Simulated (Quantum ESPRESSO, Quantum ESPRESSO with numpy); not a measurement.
# Strain and the band edges of KNaF2 (invented, alpha-NaFeO2 type), part 2 of 2

Aim: how do the band edges of KNaF2 (invented, alpha-NaFeO2 type) move and split under small strains? The cell was relaxed beforehand at this level; its volume lies 4.9 % under that of the starting entry.

Quantum ESPRESSO 7.5; DFT PBEsol, scalar-relativistic, plane waves, GBRV ultrasoft pseudopotentials.

So far. Step 2 (Ground state): At this level the gap is 6.07 eV on the k-mesh of the self-consistent run, which can miss the band edges. Step 3 (Curvature at the band edges): The refined gap is 6.066 eV, within a few meV of the value on the ground-state mesh.

## 9. Strained cell: along x, +1 %

bands.in reads:

```
 &control
  verbosity = 'high'
    calculation='bands',
    prefix='x',
    outdir='./tmp',
    pseudo_dir='./pseudo',
 /
 &system
  nbnd = 23
    ibrav=0,
    nat=4,
    ntyp=3,
    ecutwfc=45.0,
    ecutrho=270.0,
    occupations='fixed',
 /
 &electrons
  diago_full_acc = .true.
  diago_thr_init = 1.0d-9
    conv_thr=1.0d-10,
    mixing_beta=0.7,
    electron_maxstep=100,
 /
 ATOMIC_SPECIES
 Na     22.9898  Na.upf
 K      39.0983  K.upf
 F      18.9984  F.upf
CELL_PARAMETERS angstrom
     1.768474672    1.010920127    5.801331318
    -1.768474672    1.010920127    5.801331318
     0.000000000   -2.021840254    5.801331318
ATOMIC_POSITIONS crystal
 Na     0.000000000   0.000000000   0.000000000
 K      0.500000000   0.500000000   0.500000000
 F      0.259019619   0.259019619   0.260895396
 F      0.740980381   0.740980381   0.739104604
K_POINTS crystal
 2
   0.000000000  0.000000000  0.000000000 1
   0.000000000  0.000000000  0.000000000 1
```

On the command line:

```
> OMP_NUM_THREADS=1 mpirun -n 4 pw.x -nk 4 -in bands.in > bands.out
```

Output:

```text
[banner, memory and clock lines left out]
Program PWSCF v.7.5

     Atomic positions and unit cell read from directory:
     ./tmp/x.save/

     Message from routine setup:
     using ibrav=0 with symmetry is DISCOURAGED, use correct ibrav instead

     Message from routine divide_et_impera:
     suboptimal parallelization: some nodes have no k-points

     G-vector sticks info

     bravais-lattice index     =            0
     lattice parameter (alat)  =      11.6191  a.u.
     unit-cell volume          =     419.9438 (a.u.)^3
     number of atoms/cell      =            4
[...]
ethr =  1.00E-09,  avg # of iterations = 40.0

     End of band structure calculation

          k = 0.0000 0.0000 0.0000 (  2127 PWs)   bands (ev):

   -45.7813 -24.6729 -18.1631 -17.8355 -17.8350 -17.5020 -17.2204  -8.0653
    -7.9132  -7.9058   0.1098   0.9098   0.9249   1.2237   1.2343   1.2854
     7.3007  10.5524  11.6784  12.6463  12.7685  14.5391  14.5750

          k = 0.0000 0.0000 0.0000 (  2127 PWs)   bands (ev):

   -45.7813 -24.6729 -18.1631 -17.8355 -17.8350 -17.5020 -17.2204  -8.0653
    -7.9132  -7.9058   0.1098   0.9098   0.9249   1.2237   1.2343   1.2854
     7.3007  10.5524  11.6784  12.6463  12.7685  14.5391  14.5750

     XML data file, pseudopotentials, collected wavefunctions
```

Elapsed: 2.9 s, on 4 MPI ranks of Intel Xeon Platinum 8375C at 2.90GHz (Ice Lake), shared host; peak memory 0.18 GiB; 11 s of CPU time.

From the highest filled level of the list; bands 1 to 16 are filled. Levels at the listed points:

| k1 | k2 | k3 | band 14 (eV) | band 15 (eV) | band 16 (eV) | band 17 (eV) | band 18 (eV) | band 19 (eV) |
| --- | --- | --- | --- | --- | --- | --- | --- | --- |
| 0 | 0 | 0 | -0.0617 | -0.0511 | 0 | 6.015 | 9.267 | 10.39 |
| 0 | 0 | 0 | -0.0617 | -0.0511 | 0 | 6.015 | 9.267 | 10.39 |

## 10. Ground state of the strained cell: along x, -1 %

The same strain reversed: the difference of the two runs gives the linear term.

The cell differs from the one that the last finished run ended in (γ 33.4 → 32.8°; other edges change by under 0.2 %).

relax.in reads:

```
 &control
    calculation='relax',
    prefix='x',
    outdir='./tmp',
    pseudo_dir='./pseudo',
    tprnfor=.true.,
    tstress=.true.,
    forc_conv_thr=1.5d-04,
    etot_conv_thr=1.0d-06,
    nstep=40,
 /
 &system
    ibrav=0,
    nat=4,
    ntyp=3,
    ecutwfc=45.0,
    ecutrho=270.0,
    occupations='fixed',
    nbnd=18,
 /
 &electrons
    conv_thr=1.0d-10,
    mixing_beta=0.7,
    electron_maxstep=100,
 /
 &ions
 /
ATOMIC_SPECIES
 Na     22.9898  Na.upf
 K      39.0983  K.upf
 F      18.9984  F.upf
CELL_PARAMETERS angstrom
     1.733455372    1.010920127    5.801331318
    -1.733455372    1.010920127    5.801331318
     0.000000000   -2.021840254    5.801331318
ATOMIC_POSITIONS crystal
 Na     0.000000000   0.000000000   0.000000000
 K      0.500000000   0.500000000   0.500000000
 F      0.259784752   0.259784752   0.259784752
 F      0.740215248   0.740215248   0.740215248
K_POINTS automatic
 6 6 6 0 0 0
```

On the command line:

```
> OMP_NUM_THREADS=1 mpirun -n 4 pw.x -nk 4 -in relax.in > relax.out
```

Output:

```text
[banner, memory and clock lines left out]
Program PWSCF v.7.5

     Message from routine setup:
     using ibrav=0 with symmetry is DISCOURAGED, use correct ibrav instead

     G-vector sticks info

     bravais-lattice index     =            0
     lattice parameter (alat)  =      11.6003  a.u.
     unit-cell volume          =     411.6281 (a.u.)^3
     number of atoms/cell      =            4
     number of atomic types    =            3
     number of electrons       =        32.00
[...]
bfgs converged in   9 scf cycles and   8 bfgs steps
     (criteria: energy <  1.0E-06 Ry, force <  1.5E-04 Ry/Bohr)

     End of BFGS Geometry Optimization

     Final energy             =    -249.5820300821 Ry

     File ./tmp/x.bfgs deleted, as requested
Begin final coordinates

ATOMIC_POSITIONS (crystal)
[...]
F                0.2605816344        0.2605816344        0.2585532229
F                0.7394183656        0.7394183656        0.7414467771
End final coordinates

     XML data file, charge density, pseudopotentials, collected wavefunctions
[key lines of the parts left out:]
!    total energy              =    -249.58203008 Ry
convergence has been achieved in   5 iterations
```

It took 2.1 min on 4 MPI ranks; peak memory 0.18 GiB.

No atom moved by 0.005 Å in the relaxation.

## 11. Strained cell: along x, -1 %

Changes to bands.in since step 9:

```diff
@@ -28,4 +28,4 @@
 CELL_PARAMETERS angstrom
-     1.768474672    1.010920127    5.801331318
-    -1.768474672    1.010920127    5.801331318
+     1.733455372    1.010920127    5.801331318
+    -1.733455372    1.010920127    5.801331318
      0.000000000   -2.021840254    5.801331318
@@ -34,4 +34,4 @@
  K      0.500000000   0.500000000   0.500000000
- F      0.259019619   0.259019619   0.260895396
- F      0.740980381   0.740980381   0.739104604
+ F      0.260581634   0.260581634   0.258553223
+ F      0.739418366   0.739418366   0.741446777
 K_POINTS crystal
```

On the command line:

```
> OMP_NUM_THREADS=1 mpirun -n 4 pw.x -nk 4 -in bands.in > bands.out
```

Output:

```text
[banner, memory and clock lines left out]
Program PWSCF v.7.5

     Atomic positions and unit cell read from directory:
     ./tmp/x.save/

     Message from routine setup:
     using ibrav=0 with symmetry is DISCOURAGED, use correct ibrav instead

     Message from routine divide_et_impera:
     suboptimal parallelization: some nodes have no k-points

     G-vector sticks info

     bravais-lattice index     =            0
     lattice parameter (alat)  =      11.6003  a.u.
     unit-cell volume          =     411.6281 (a.u.)^3
     number of atoms/cell      =            4
[...]
ethr =  1.00E-09,  avg # of iterations = 48.0

     End of band structure calculation

          k = 0.0000 0.0000 0.0000 (  2087 PWs)   bands (ev):

   -45.5406 -24.5149 -17.9835 -17.5951 -17.5942 -17.3742 -17.0353  -7.8910
    -7.7259  -7.7172   0.2248   1.0595   1.0761   1.3781   1.3897   1.4298
     7.5480  10.7069  11.9360  12.8322  12.9591  14.7762  14.8137

          k = 0.0000 0.0000 0.0000 (  2087 PWs)   bands (ev):

   -45.5406 -24.5149 -17.9835 -17.5951 -17.5942 -17.3742 -17.0353  -7.8910
    -7.7259  -7.7172   0.2248   1.0595   1.0761   1.3781   1.3897   1.4298
     7.5480  10.7069  11.9360  12.8322  12.9591  14.7762  14.8137

     XML data file, pseudopotentials, collected wavefunctions
```

Elapsed: 2.9 s, on 4 MPI ranks; peak memory 0.18 GiB; 11 s of CPU time.

From the highest filled level of the list; bands 1 to 16 are filled. Levels at the listed points:

| k1 | k2 | k3 | band 14 (eV) | band 15 (eV) | band 16 (eV) | band 17 (eV) | band 18 (eV) | band 19 (eV) |
| --- | --- | --- | --- | --- | --- | --- | --- | --- |
| 0 | 0 | 0 | -0.0517 | -0.0402 | 0 | 6.118 | 9.277 | 10.51 |
| 0 | 0 | 0 | -0.0517 | -0.0402 | 0 | 6.118 | 9.277 | 10.51 |

## 12. Ground state of the strained cell: along z, +1 %

A stretch along z gives the potentials and stresses for that axis.

The cell differs from the one that the last finished run ended in (a 6.139 → 6.198 Å, b 6.139 → 6.198 Å, c 6.144 → 6.198 Å, α 33.0 → 32.8°, β 33.0 → 32.8°).

Changes to relax.in since step 10:

```diff
@@ -32,5 +32,5 @@
 CELL_PARAMETERS angstrom
-     1.733455372    1.010920127    5.801331318
-    -1.733455372    1.010920127    5.801331318
-     0.000000000   -2.021840254    5.801331318
+     1.750965022    1.010920127    5.859344631
+    -1.750965022    1.010920127    5.859344631
+     0.000000000   -2.021840254    5.859344631
 ATOMIC_POSITIONS crystal
```

On the command line:

```
> OMP_NUM_THREADS=1 mpirun -n 4 pw.x -nk 4 -in relax.in > relax.out
```

Output:

```text
[banner, memory and clock lines left out]
Program PWSCF v.7.5

     Message from routine setup:
     using ibrav=0 with symmetry is DISCOURAGED, use correct ibrav instead

     G-vector sticks info

     bravais-lattice index     =            0
     lattice parameter (alat)  =      11.7132  a.u.
     unit-cell volume          =     419.9438 (a.u.)^3
     number of atoms/cell      =            4
     number of atomic types    =            3
     number of electrons       =        32.00
[...]
bfgs converged in   6 scf cycles and   5 bfgs steps
     (criteria: energy <  1.0E-06 Ry, force <  1.5E-04 Ry/Bohr)

     End of BFGS Geometry Optimization

     Final energy             =    -249.5820965374 Ry

     File ./tmp/x.bfgs deleted, as requested
Begin final coordinates

ATOMIC_POSITIONS (crystal)
[...]
F                0.2596148603        0.2596148603        0.2596148603
F                0.7403851397        0.7403851397        0.7403851397
End final coordinates

     XML data file, charge density, pseudopotentials, collected wavefunctions
[key lines of the parts left out:]
!    total energy              =    -249.58209654 Ry
convergence has been achieved in   7 iterations
```

Run time: 55 s. Hardware: 4 MPI ranks; peak memory 0.18 GiB.

## 13. Strained cell: along z, +1 %

Changes to bands.in since step 11:

```diff
@@ -28,5 +28,5 @@
 CELL_PARAMETERS angstrom
-     1.733455372    1.010920127    5.801331318
-    -1.733455372    1.010920127    5.801331318
-     0.000000000   -2.021840254    5.801331318
+     1.750965022    1.010920127    5.859344631
+    -1.750965022    1.010920127    5.859344631
+     0.000000000   -2.021840254    5.859344631
 ATOMIC_POSITIONS crystal
@@ -34,4 +34,4 @@
  K      0.500000000   0.500000000   0.500000000
- F      0.260581634   0.260581634   0.258553223
- F      0.739418366   0.739418366   0.741446777
+ F      0.259614860   0.259614860   0.259614860
+ F      0.740385140   0.740385140   0.740385140
 K_POINTS crystal
```

On the command line:

```
> OMP_NUM_THREADS=1 mpirun -n 4 pw.x -nk 4 -in bands.in > bands.out
```

Output:

```text
[banner, memory and clock lines left out]
Program PWSCF v.7.5

     Atomic positions and unit cell read from directory:
     ./tmp/x.save/

     Message from routine setup:
     using ibrav=0 with symmetry is DISCOURAGED, use correct ibrav instead

     Message from routine divide_et_impera:
     suboptimal parallelization: some nodes have no k-points

     G-vector sticks info

     bravais-lattice index     =            0
     lattice parameter (alat)  =      11.7132  a.u.
     unit-cell volume          =     419.9438 (a.u.)^3
     number of atoms/cell      =            4
[...]
ethr =  1.00E-09,  avg # of iterations = 40.0

     End of band structure calculation

          k = 0.0000 0.0000 0.0000 (  2111 PWs)   bands (ev):

   -45.7603 -24.7005 -18.1515 -17.8147 -17.8147 -17.5004 -17.2107  -8.0835
    -7.9239  -7.9239   0.1070   0.9422   0.9422   1.2401   1.2401   1.2728
     7.3012  10.4807  11.6532  12.6987  12.6987  14.5728  14.5728

          k = 0.0000 0.0000 0.0000 (  2111 PWs)   bands (ev):

   -45.7603 -24.7005 -18.1515 -17.8147 -17.8147 -17.5004 -17.2107  -8.0835
    -7.9239  -7.9239   0.1070   0.9422   0.9422   1.2401   1.2401   1.2728
     7.3012  10.4807  11.6532  12.6987  12.6987  14.5728  14.5728

     XML data file, pseudopotentials, collected wavefunctions
```

It took 3.1 s on 4 MPI ranks; peak memory 0.18 GiB; 12 s of CPU time.

From the highest filled level of the list; bands 1 to 16 are filled. Levels at the listed points:

| k1 | k2 | k3 | band 14 (eV) | band 15 (eV) | band 16 (eV) | band 17 (eV) | band 18 (eV) | band 19 (eV) |
| --- | --- | --- | --- | --- | --- | --- | --- | --- |
| 0 | 0 | 0 | -0.0327 | -0.0327 | 0 | 6.028 | 9.208 | 10.38 |
| 0 | 0 | 0 | -0.0327 | -0.0327 | 0 | 6.028 | 9.208 | 10.38 |

## 14. Ground state of the strained cell: along z, -1 %

The opposite sign, so that central differences cancel the even orders.

The cell differs from the one that the last finished run ended in (a 6.198 → 6.089 Å, b 6.198 → 6.089 Å, c 6.198 → 6.089 Å, α 32.8 → 33.4°, β 32.8 → 33.4°, γ 32.8 → 33.4°).

Changes to relax.in since step 12:

```diff
@@ -32,5 +32,5 @@
 CELL_PARAMETERS angstrom
-     1.750965022    1.010920127    5.859344631
-    -1.750965022    1.010920127    5.859344631
-     0.000000000   -2.021840254    5.859344631
+     1.750965022    1.010920127    5.743318005
+    -1.750965022    1.010920127    5.743318005
+     0.000000000   -2.021840254    5.743318005
 ATOMIC_POSITIONS crystal
```

On the command line:

```
> OMP_NUM_THREADS=1 mpirun -n 4 pw.x -nk 4 -in relax.in > relax.out
```

Output:

```text
[banner, memory and clock lines left out]
Program PWSCF v.7.5

     Message from routine setup:
     using ibrav=0 with symmetry is DISCOURAGED, use correct ibrav instead

     G-vector sticks info

     bravais-lattice index     =            0
     lattice parameter (alat)  =      11.5062  a.u.
     unit-cell volume          =     411.6281 (a.u.)^3
     number of atoms/cell      =            4
     number of atomic types    =            3
     number of electrons       =        32.00
[...]
bfgs converged in   6 scf cycles and   5 bfgs steps
     (criteria: energy <  1.0E-06 Ry, force <  1.5E-04 Ry/Bohr)

     End of BFGS Geometry Optimization

     Final energy             =    -249.5820144958 Ry

     File ./tmp/x.bfgs deleted, as requested
Begin final coordinates

ATOMIC_POSITIONS (crystal)
[...]
F                0.2599498478        0.2599498478        0.2599498478
F                0.7400501522        0.7400501522        0.7400501522
End final coordinates

     XML data file, charge density, pseudopotentials, collected wavefunctions
[key lines of the parts left out:]
!    total energy              =    -249.58201450 Ry
convergence has been achieved in   7 iterations
```

It took 48 s on 4 MPI ranks; peak memory 0.18 GiB; 3.2 min of CPU time.

## 15. Strained cell: along z, -1 %

Changes to bands.in since step 13:

```diff
@@ -28,5 +28,5 @@
 CELL_PARAMETERS angstrom
-     1.750965022    1.010920127    5.859344631
-    -1.750965022    1.010920127    5.859344631
-     0.000000000   -2.021840254    5.859344631
+     1.750965022    1.010920127    5.743318005
+    -1.750965022    1.010920127    5.743318005
+     0.000000000   -2.021840254    5.743318005
 ATOMIC_POSITIONS crystal
@@ -34,4 +34,4 @@
  K      0.500000000   0.500000000   0.500000000
- F      0.259614860   0.259614860   0.259614860
- F      0.740385140   0.740385140   0.740385140
+ F      0.259949848   0.259949848   0.259949848
+ F      0.740050152   0.740050152   0.740050152
 K_POINTS crystal
```

On the command line:

```
> OMP_NUM_THREADS=1 mpirun -n 4 pw.x -nk 4 -in bands.in > bands.out
```

Output:

```text
[banner, memory and clock lines left out]
Program PWSCF v.7.5

     Atomic positions and unit cell read from directory:
     ./tmp/x.save/

     Message from routine setup:
     using ibrav=0 with symmetry is DISCOURAGED, use correct ibrav instead

     Message from routine divide_et_impera:
     suboptimal parallelization: some nodes have no k-points

     G-vector sticks info

     bravais-lattice index     =            0
     lattice parameter (alat)  =      11.5062  a.u.
     unit-cell volume          =     411.6281 (a.u.)^3
     number of atoms/cell      =            4
[...]
ethr =  1.00E-09,  avg # of iterations = 39.0

     End of band structure calculation

          k = 0.0000 0.0000 0.0000 (  2111 PWs)   bands (ev):

   -45.5622 -24.4872 -17.9930 -17.6157 -17.6157 -17.3754 -17.0473  -7.8727
    -7.7082  -7.7082   0.2278   1.0425   1.0425   1.3732   1.3732   1.4427
     7.5475  10.7789  11.9624  12.9023  12.9023  14.7785  14.7785

          k = 0.0000 0.0000 0.0000 (  2111 PWs)   bands (ev):

   -45.5622 -24.4872 -17.9930 -17.6157 -17.6157 -17.3754 -17.0473  -7.8727
    -7.7082  -7.7082   0.2278   1.0425   1.0425   1.3732   1.3732   1.4427
     7.5475  10.7789  11.9624  12.9023  12.9023  14.7785  14.7785

     XML data file, pseudopotentials, collected wavefunctions
```

Wall time 2.9 s (4 MPI ranks); peak memory 0.18 GiB.

From the highest filled level of the list; bands 1 to 16 are filled. Levels at the listed points:

| k1 | k2 | k3 | band 14 (eV) | band 15 (eV) | band 16 (eV) | band 17 (eV) | band 18 (eV) | band 19 (eV) |
| --- | --- | --- | --- | --- | --- | --- | --- | --- |
| 0 | 0 | 0 | -0.0695 | -0.0695 | 0 | 6.105 | 9.336 | 10.52 |
| 0 | 0 | 0 | -0.0695 | -0.0695 | 0 | 6.105 | 9.336 | 10.52 |

## 16. Deformation potentials

Levels of different cells share no zero. Differences between bands need none; single edges are taken against the potential at the nuclei and a deep semicore band.

This step: DFT PBEsol, scalar-relativistic, plane waves, GBRV ultrasoft pseudopotentials (Quantum ESPRESSO with numpy post-processing).

Numbers from this step:

```yaml
modulus_for_uniform_scaling_voigt: 39.2 GPa
conduction_volume_potential: -1.194 eV, from the deepest semicore band
valence_volume_potential: 3.566 eV, from the deepest semicore band
longitudinal_constants: 63.7, 63.7, 68.6 GPa, along x, y and z of the run's Cartesian frame, ions relaxed
bulk_modulus: 39 GPa
volume_deformation_potential_of_the_gap: -4.761 eV, dE_gap/dlnV
```

Central differences at +-0.01; hydro per unit volume strain; mean over a degenerate set; potential at the nuclei: smooth potential under a Gaussian of 0.2 Å, mean over atoms; neither reference gives absolute potentials; axial rows are left out, since a level close to the edge can cross it under strain. Deformation, by row:

| strain | band | point | kx (Å⁻¹) | ky (Å⁻¹) | kz (Å⁻¹) | dE/d(strain), from the electrostatic potential at the nuclei (eV) | the same from the deepest semicore band (eV) | lowest branch less the mean (eV) | highest branch less the mean (eV) |
| --- | --- | --- | --- | --- | --- | --- | --- | --- | --- |
| hydro | conduction | Γ | 0 | 0 | 0 | -3.385 | -1.194 | - | - |
| hydro | valence | Γ | 0 | 0 | 0 | 1.376 | 3.566 | - | - |

One per cent more volume, by uniform scaling, moves the gap of 6.07 eV by -48 meV.

## 17. What came out

| Property | Result |
| --- | --- |
| modulus for uniform scaling (Voigt) | 39.2 GPa |
| conduction volume potential | -1.194 eV, from the deepest semicore band |
| valence volume potential | 3.566 eV, from the deepest semicore band |
| longitudinal constants | 63.7, 63.7, 68.6 GPa, along x, y and z of the run's Cartesian frame, ions relaxed |
| bulk modulus | 39 GPa |
| volume deformation potential of the gap | -4.761 eV, dE_gap/dlnV |

What this shows: The gap changes by -4.76 eV per unit of uniform volume strain; no pressure coefficient is given, since the simple scheme used here fails for monoclinic and triclinic cells, for very soft cells and where levels near the edge can cross. Uniform shrinking of the cell opens the gap. Differences between bands need no reference. Shifts of a single edge depend on the reference, and neither one used here is absolute. The structure was built on a prototype and is not known to exist; its stability against other structures was not tested.

[Launcher and loader lines and one remark on files are left out of these logs.]

[Logs are printed without paths, hosts, clocks, repeated set-up lines and the standing remarks that a program may print on its own settings, such as how far it seeks lower states.]

[Hosts, paths, dates, database ids (printed as entryN), source tags and the programs' standing remarks are cut or masked in the printed files.]
